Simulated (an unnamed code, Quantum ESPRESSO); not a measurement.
# STM maps of Y2NS2 MXene, 1 layer, part 6 of 6

Aim: filled- and empty-state images of Y2NS2 MXene, 1 layer in the Tersoff-Hamann picture.

Quantum ESPRESSO 7.5; plane-wave DFT, PBEsol, GBRV ultrasoft pseudopotentials; geometry and cross-check by the unnamed code with PAW datasets.

So far. Step 2 (Relaxation with the unnamed code): The relaxation lowers the energy by 46 meV an atom. Step 4 (Potential by pp.x): The vacuum is flat to 0.1 meV/Å, so its level is well defined. Inside the slab the curve depends on the local part of the pseudopotentials; only the vacuum level has a meaning of its own.

### Step 12. SCF with pw.x, with smearing = fd and degauss = 0.1

Another try, with an input changed as a hurried user might.

scf.bad.in reads:

```
&control
  prefix = 'scf.bad'
  outdir = './out'
  pseudo_dir = './pseudo'
  calculation = 'scf'
  tprnfor = .true.
/
&system
  ibrav = 0
  nat = 5
  ntyp = 3
  ecutwfc = 40
  ecutrho = 200
  occupations = 'smearing'
  smearing = 'fd'
  degauss = 0.1
  nspin = 2
  starting_magnetization(2) = 0.17
/
&electrons
  conv_thr = 1e-07
  mixing_beta = 0.4
  electron_maxstep = 100
  mixing_mode = 'local-TF'
/
ATOMIC_SPECIES
  S   32.0600  s_pbesol_v1.4.uspp.F.UPF
  Y   88.9058  y_pbesol_v1.4.uspp.F.UPF
  N   14.0070  n_pbesol_v1.2.uspp.F.UPF
CELL_PARAMETERS angstrom
  3.40626000000301 0.00000000000000 0.00000000000000
  -1.70313000000151 2.94990769189739 0.00000000000000
  0.00000000000000 0.00000000000000 22.56105542700000
ATOMIC_POSITIONS crystal
  S   0.333333333333 0.666666666667 0.356431385709
  Y   0.666666666667 0.333333333333 0.436550006921
  N   -0.000000000000 -0.000000000000 0.500000000000
  Y   0.333333333333 0.666666666667 0.563449993079
  S   0.666666666667 0.333333333333 0.643568614291
K_POINTS automatic
  12 12 1 0 0 0
```

Launch:

```console
OMP_NUM_THREADS=1 mpirun -n 4 pw.x -nk 4 -in scf.bad.in > scf.bad.out
```

The program printed:

```text
[banner, memory and clock lines left out]
Program PWSCF v.7.5 starts
[citation notice left out]

[...]
Message from routine setup:
[...]
bravais-lattice index     =            0
     lattice parameter (alat)  =       6.4369  a.u.
     unit-cell volume          =    1529.8267 (a.u.)^3
     number of atoms/cell      =            5
     number of atomic types    =            3
     number of electrons       =        39.00
     number of Kohn-Sham states=           24
     kinetic-energy cutoff     =      40.0000  Ry
     charge density cutoff     =     200.0000  Ry
     scf convergence threshold =      1.0E-07
     mixing beta               =       0.4000
     number of iterations used =            8  local-TF  mixing
     Exchange-correlation= SLA  PW   PSX  PSC
                           (   1   4  10   8   0   0   0)

[...]
PseudoPot. # 1 for S  read from file:
     ./pseudo/s_pbesol_v1.4.uspp.F.UPF
     Pseudo is Ultrasoft + core correction, Zval =  6.0
     Generated by new atomic code, or converted to UPF format
     Using radial grid of  907 points,  6 beta functions with:
                l(1) =   0
                l(2) =   0
                l(3) =   1
                l(4) =   1
                l(5) =   2
                l(6) =   2
     Q(r) pseudized with  8 coefficients,  rinner =    1.300   1.300   1.300
                                                       1.300   1.300

     PseudoPot. # 2 for Y  read from file:
     ./pseudo/y_pbesol_v1.4.uspp.F.UPF
     Pseudo is Ultrasoft + core correction, Zval = 11.0
     Generated by new atomic code, or converted to UPF format
     Using radial grid of  885 points,  6 beta functions with:
                l(1) =   0
                l(2) =   0
                l(3) =   1
                l(4) =   1
                l(5) =   2
                l(6) =   2
     Q(r) pseudized with  8 coefficients,  rinner =    1.200   1.200   1.200
                                                       1.200   1.200

     PseudoPot. # 3 for N  read from file:
     ./pseudo/n_pbesol_v1.2.uspp.F.UPF
     Pseudo is Ultrasoft + core correction, Zval =  5.0
     Generated by new atomic code, or converted to UPF format
     Using radial grid of  729 points,  4 beta functions with:
                l(1) =   0
                l(2) =   0
                l(3) =   1
                l(4) =   1
     Q(r) pseudized with  8 coefficients,  rinner =    0.900   0.900   0.900

     atomic species   valence    mass     pseudopotential
     S                 6.00    32.06000     S ( 1.00)
     Y                11.00    88.90580     Y ( 1.00)
     N                 5.00    14.00700     N ( 1.00)

     Starting magnetic structure
     atomic species   magnetization
     S               0.000
     Y               0.170
     N               0.000

     12 Sym. Ops., with inversion, found

[...]
number of k points=    19  Fermi-Dirac smearing, width (Ry)=  0.1000
[...]
Dense  grid:    73217 G-vectors     FFT dimensions: (  30,  30, 192)

     Smooth grid:    52197 G-vectors     FFT dimensions: (  25,  25, 180)

     Generating pointlists ...
     new r_m :   0.3235 (alat units)  2.0822 (a.u.) for type    1
     new r_m :   0.2946 (alat units)  1.8961 (a.u.) for type    2
     new r_m :   0.2946 (alat units)  1.8961 (a.u.) for type    3

     Initial potential from superposition of free atoms

     starting charge      38.9917, renormalised to      39.0000

     negative rho (up, down):  1.902E-04 1.314E-04
     Starting wfcs are   38 randomized atomic wfcs

     Self-consistent Calculation

     iteration #  1     ecut=    40.00 Ry     beta= 0.40
     Davidson diagonalization with overlap
     ethr =  1.00E-02,  avg # of iterations =  2.0

     negative rho (up, down):  1.907E-06 7.491E-07

     total energy              =    -254.35334482 Ry
     estimated scf accuracy    <       1.57903419 Ry

     total magnetization       =     0.41 Bohr mag/cell
     absolute magnetization    =     0.52 Bohr mag/cell

     iteration #  2     ecut=    40.00 Ry     beta= 0.40
[...]
total energy              =    -254.34806653 Ry
     estimated scf accuracy    <       0.54546858 Ry

     total magnetization       =     0.26 Bohr mag/cell
     absolute magnetization    =     0.40 Bohr mag/cell

     iteration #  3     ecut=    40.00 Ry     beta= 0.40
[...]
total energy              =    -254.38961927 Ry
     estimated scf accuracy    <       0.07949167 Ry

     total magnetization       =     0.08 Bohr mag/cell
     absolute magnetization    =     0.21 Bohr mag/cell

     iteration #  4     ecut=    40.00 Ry     beta= 0.40
[...]
total energy              =    -254.38966839 Ry
     estimated scf accuracy    <       0.05571493 Ry

     total magnetization       =     0.03 Bohr mag/cell
     absolute magnetization    =     0.13 Bohr mag/cell

     iteration #  5     ecut=    40.00 Ry     beta= 0.40
[...]
total energy              =    -254.39575502 Ry
     estimated scf accuracy    <       0.00821656 Ry

     total magnetization       =    -0.06 Bohr mag/cell
     absolute magnetization    =     0.06 Bohr mag/cell

     iteration #  6     ecut=    40.00 Ry     beta= 0.40
[...]
total energy              =    -254.39479561 Ry
     estimated scf accuracy    <       0.01192214 Ry

     total magnetization       =     0.00 Bohr mag/cell
     absolute magnetization    =     0.03 Bohr mag/cell

[...]
iteration # 14     ecut=    40.00 Ry     beta= 0.40
[...]
c_bands:  1 eigenvalues not converged
[...]
negative rho (up, down):  1.424E-04 1.419E-04

[...]
total energy              =    -254.39530608 Ry
     estimated scf accuracy    <       0.00001153 Ry

     total magnetization       =    -0.00 Bohr mag/cell
     absolute magnetization    =     0.00 Bohr mag/cell

     iteration # 15     ecut=    40.00 Ry     beta= 0.40
[...]
negative rho (up, down):  1.393E-04 1.394E-04

[...]
total energy              =    -254.39530949 Ry
     estimated scf accuracy    <       0.00000038 Ry

     total magnetization       =     0.00 Bohr mag/cell
     absolute magnetization    =     0.00 Bohr mag/cell

     iteration # 16     ecut=    40.00 Ry     beta= 0.40
[...]
negative rho (up, down):  1.399E-04 1.401E-04

[...]
total energy              =    -254.39530967 Ry
     estimated scf accuracy    <       0.00000059 Ry

     total magnetization       =     0.00 Bohr mag/cell
     absolute magnetization    =     0.00 Bohr mag/cell

     iteration # 17     ecut=    40.00 Ry     beta= 0.40
[...]
negative rho (up, down):  1.429E-04 1.429E-04

     Magnetic moment per site  (integrated on atomic sphere of radius R)
     atom   1 (R=0.323)  charge=  4.6642  magn=  0.0000
     atom   2 (R=0.295)  charge=  7.8127  magn=  0.0000
     atom   3 (R=0.295)  charge=  5.1323  magn= -0.0000
     atom   4 (R=0.295)  charge=  7.8127  magn=  0.0000
     atom   5 (R=0.323)  charge=  4.6642  magn=  0.0000

[...]
End of self-consistent calculation

 ------ SPIN UP ------------

          k = 0.0000 0.0000 0.0000 (  6613 PWs)   bands (ev):

   -40.6288 -40.5685 -21.3055 -20.6878 -20.4056 -20.4056 -20.3687 -20.3687
   -13.0331 -12.0313 -11.6539  -4.1463  -2.6977  -2.1282  -2.1282  -1.3706
    -0.1398  -0.1398   0.3053   0.3053   2.3885   3.4917   3.4917   3.5206

          k = 0.0000 0.0962 0.0000 (  6575 PWs)   bands (ev):

   -40.6214 -40.5630 -21.2816 -20.6899 -20.4647 -20.4336 -20.4241 -20.3765
   -12.9505 -11.9802 -11.6659  -4.0070  -2.8555  -2.1097  -1.9540  -1.5465
    -0.3148  -0.1836  -0.1415   0.1894   2.4714   3.0363   3.6516   3.9436

[...]
the Fermi energy is     0.8533 ev

!    total energy              =    -254.39530974 Ry
     estimated scf accuracy    <       0.00000009 Ry
     smearing contrib. (-TS)   =      -0.92476940 Ry
     internal energy E=F+TS    =    -253.47054035 Ry

     The total energy is F=E-TS. E is the sum of the following terms:
     one-electron contribution =   -1717.10981975 Ry
     hartree contribution      =     863.60734263 Ry
     xc contribution           =     -76.66478910 Ry
     ewald contribution        =     676.69672587 Ry

     total magnetization       =     0.00 Bohr mag/cell
     absolute magnetization    =     0.00 Bohr mag/cell

     convergence has been achieved in  17 iterations

     negative rho (up, down):  1.429E-04 1.429E-04

     Forces acting on atoms (cartesian axes, Ry/au):

     atom    1 type  1   force =    -0.00000000    0.00000000   -0.02613070
     atom    2 type  2   force =     0.00000000    0.00000000    0.02372243
     atom    3 type  3   force =     0.00000000    0.00000000    0.00000000
     atom    4 type  2   force =     0.00000000    0.00000000   -0.02372243
     atom    5 type  1   force =     0.00000000   -0.00000000    0.02613070

     Total force =     0.049911     Total SCF correction =     0.000347

[...]
```

Residual by cycle:

cycle, log10 residual and a bar from the least value:
```
        1        0.2 ##############################
        2       -0.3 ############################
        4       -1.3 ########################
        5       -2.1 #####################
        7       -2.5 ###################
        8       -2.1 #####################
       10       -2.6 ##################
       11       -3.4 ###############
       13       -4.1 ############
       14       -4.9 #########
       16       -6.2 ###
       17       -7.0
```

The SCF loop closed, but a setting was changed on purpose, so the numbers serve as a test and not as the result.

The fault put into the input: a smearing typed in eV where Ry are read (system.smearing = "fd" and system.degauss = 0.1).

Beside the run it was changed from:

```tsv
quantity	this run	unchanged run	difference
free energy (eV)	-3461.225	-3454.708	-6.5
SCF iterations	17	17
```

The free energy moves by -1.3e+03 meV an atom.

The free energy holds the smearing's entropy term, so it moves with degauss by construction.

### Step 13. What came out

| Item | Value |
| --- | --- |
| corrugation, -1 to 0 eV, current set at 2.5 Å | 0.84 Å |
| corrugation, -1 to 0 eV, current set at 3.5 Å | 0.56 Å |
| corrugation, 0 to 1 eV, current set at 2.5 Å | 0.96 Å |
| corrugation, -0.3 to 0 eV, current set at 2.5 Å | 0.73 Å |
| corrugation, -0.3 to 0 eV, current set at 3.5 Å (noise, see below) | 1.77 Å |
| corrugation, 0 to 2.2 eV, current set at 2.5 Å | 0.75 Å |
| corrugation, 0 to 2.2 eV, current set at 3.5 Å | 0.42 Å |
| work function | 6.85 eV |

What this shows: The largest range of heights, 0.96 Å, belongs to the window 0 to 1 eV. For filled states (-1 to 0 eV) the brightest point lies 0.0 Å, in the plane, from a top S atom, and the map's contrast (largest over least) is 11. For empty states (0 to 1 eV) the brightest point lies 0.0 Å, in the plane, from a top S atom, and the map's contrast (largest over least) is 13. A free electron at the Fermi level would decay with κ = 0.512 √6.85 = 1.34 1/Å; the first window decays with 1.58 1/Å, as deeper states and momentum along the surface both add to κ. 1 of the pw.x corrugations grow as the tip is drawn back, which a decaying tail can't do: so far out the density is near the noise of the grid. They are marked and left out of the comparison. Corrugations from the two codes differ by at most 0.11 Å; the cause was not traced. The unnamed code ran under PBE. The images are Tersoff-Hamann maps for an s-wave tip at heights below those of a real microscope, with no tip-induced band bending.

[Logs are printed without paths, hosts, clocks, repeated set-up lines and the standing remarks that a program may print on its own settings, such as how far it seeks lower states.]

[Hosts, paths, dates, database ids (printed as entryN), source tags and the programs' standing remarks are cut or masked in the printed files.]

[Maps of the electrostatic potential energy from the unnamed code leave out the sawtooth potential of an applied field or a dipole correction, so their vacuum need not be flat; planar profiles and work functions include it.]
